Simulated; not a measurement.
Computed results, one entry a study.

## How much does V in Ru(0001), 2x2 scatter?

The cell holds 64 atoms: 63 Ru and 1 V. Cell: a = 5.412 Å, b = 5.412 Å, c = 34.255 Å, α = 90.0°, β = 90.0°, γ = 120.0°. It derives from Ru. Regions: lead, 40 atoms (40 Ru); scattering region, 24 atoms (23 Ru and 1 V). The structure is stacked along c, and the current runs across the ab planes.

| Property | Result |
| --- | --- |
| method | plane-wave DFT, PBE, PAW files, collinear spin; relaxation with the lead's layers held; PAW set soft_1 (and 2 further levels or steps) |
| program | unnamed code |
| settings of one run | cutoff 420 eV, 5×5×1 k-mesh, Fermi-Dirac occupations, smearing width 0.1 eV, face Ru(0001), defect V, site substitutional, lateral cell 2x2, PAW set soft 1, starting moments on V, summing to 1 μB |
| cost | 3 runs, 16 min in all on 4 threads of AMD EPYC 9R45, shared host (the runs of this entry) |
| notes | The program’s warnings: seeded moment not kept and symmetry narrowed by constraints. One magnetic start was tried, and the two spins conduct in parallel without mixing. |
| share of channels that pass, rigid | 0.755 |
| area resistance, rigid | 0.179 fΩ m² |
| resistivity per at.% from the area resistance, times 3/4, rigid | 2.51 µΩ cm |
| share of channels that pass, relaxed | 0.801 |
| area resistance, relaxed | 0.148 fΩ m² |
| resistivity per at.% from the area resistance, times 3/4, relaxed | 2.08 µΩ cm |

The plane of defects adds 0.15 fΩ m². Scaled to one atomic per cent that is 2.8 µΩ cm as it stands and 2.1 with the factor 3/4 for isotropic scattering on a spherical Fermi surface; with the reflection in place of the resistance taken as linear in the density it would be 1.7. These are rough estimates of the dilute value, not bounds. One V in each 2x2 cell reflects 20 % of the lead's channels.

[Hosts, paths, dates, database ids (printed as entryN), source tags and the programs' standing remarks are cut or masked in the printed files.]
